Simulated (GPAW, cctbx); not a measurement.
## TePt: what bonding does to one electron reflection, worked out

TePt, P6_3/mmc (no. 194), a = 3.7321 Å, b = 3.7321 Å, c = 7.2518 Å, α = 90.00°, β = 90.00°, γ = 120.00°.

```
atom  mult.    x    y    z
 Pt1      2  1/3  2/3  1/4
 Te1      2    0    0    0
```

The structure was built from the NiAs structure type, with a starting volume within about 10 % of a database entry's, and then relaxed; it need not be the stable form.

A DFT run (GPAW, PBE, 450 eV, 7×7×3 k-points (along the axes of the calculation cell), Fermi–Dirac width 0.1 eV) gives the static X-ray structure factor of 112 as 44.673 e for the conventional cell; superposed free atoms give 44.850 e. **Problem.** Find the Fourier component V of the crystal potential and the two-beam extinction distance at 300 kV in both cases, then the holographic phase shift per nanometre.

## 1. Geometry

The cell volume is Ω = 87.47 Å³ and d(112) = 1.6592 Å, so g = 1/d = 0.6027 Å⁻¹.

## 2. The nuclei

Electrons feel nuclei as well as electrons, so the nuclear charges are summed with the same phases.

Phase sums Σ exp(2πi h·x), turned so that the total is real and positive: Pt +2.000, Te -2.000. Then F_Z = 78 × (+2.000) + 52 × (-2.000) = 52.00 e. The electron term has the same sign for this reflection.

## 3. Mott–Bethe

Poisson's equation, term by term, gives V = (e/4πε₀)(F_Z − F)/(πΩg²), with e/4πε₀ = 14.3996 V Å.

The prefactor is 14.3996 × 1.6592²/(π × 87.47) = 0.14425 V per electron. Free atoms: (52.00 − 44.850) × 0.14425 = 1.031 V. Crystal: (52.00 − 44.673) × 0.14425 = 1.057 V. F changes by -0.39 % and V by +2.5 %: the same 0.18 e is measured against F_Z − F = 7.1 e in place of F = 44.9 e.

## 4. Extinction distance

In the two-beam case ξ = 1/(λU) with U = 2γm₀eV/h², that is ξ = 150.41 V Å²/(γλV).

At 300 kV, λ = 0.01969 Å and γ = 1.5871. Free atoms: ξ = 4667 Å. Crystal: ξ = 4555 Å. The thickness fringes go as sin²(πt/ξ), so the two patterns slip by a quarter of a period when t|1/ξ₁ − 1/ξ₀| = 1/4, at t ≈ 4713 nm, thicker than usual samples. Thermal motion, absorption and many-beam coupling, left out here, change a real pattern.

## 5. Phase shift

A slab run (normal [001], unrelaxed) gives a mean inner potential of 23.39 V; free atoms give 23.88 V. The phase shift is φ = C_E V₀ t, with C_E = (2π/λE)(E + m₀c²)/(E + 2m₀c²).

C_E = 6.526 × 10⁻³ rad/(V nm). The shift is 0.1527 rad/nm in the crystal and 0.1558 rad/nm for free atoms. A sample 50 nm thick gives φ = 7.63 rad; read with the free-atom value it would seem 49.0 nm thick.

## 6. Answer

V(112) is 1.06 V against 1.03 V, and ξ is 4555 against 4667 Å. The phase shift is 0.153 rad/nm, and free atoms would misjudge a thickness by -2 %. Limits: static atoms, two beams.

Wall times in the study that this comes from, which may hold more runs than are used here (TePt), on shared hosts:

| program | run | level | atoms | k-mesh | cutoff | hardware | wall time |
| --- | --- | --- | --- | --- | --- | --- | --- |
| GPAW | relaxation | PBE | 4 | 5×5×3 | 570 eV | 4 MPI ranks of Arm Neoverse N1 | 2 min |
| GPAW | SCF and density | PBE | 4 | 7×7×3 | 450 eV | 4 MPI ranks of Arm Neoverse N1 | 17 s |
| cctbx | structure factors | – | – | – | – | 1 thread of Arm Neoverse N1 | 0.52 s |
| GPAW | slab of the crystal | PBE | – | 5×3×1 | 450 eV | 4 MPI ranks of Arm Neoverse N1 | 6.8 min |

Each time is that of one step. Some steps read the files of earlier runs, which need not all be listed here.

[Outputs are excerpts: Python notices, other lines and further rows are left out; steps that failed or that the build refused (PBEsol, TPSS) are not shown.]

[Logs are printed without paths, hosts, clocks, repeated set-up lines and the standing remarks that a program may print on its own settings, such as how far it seeks lower states.]
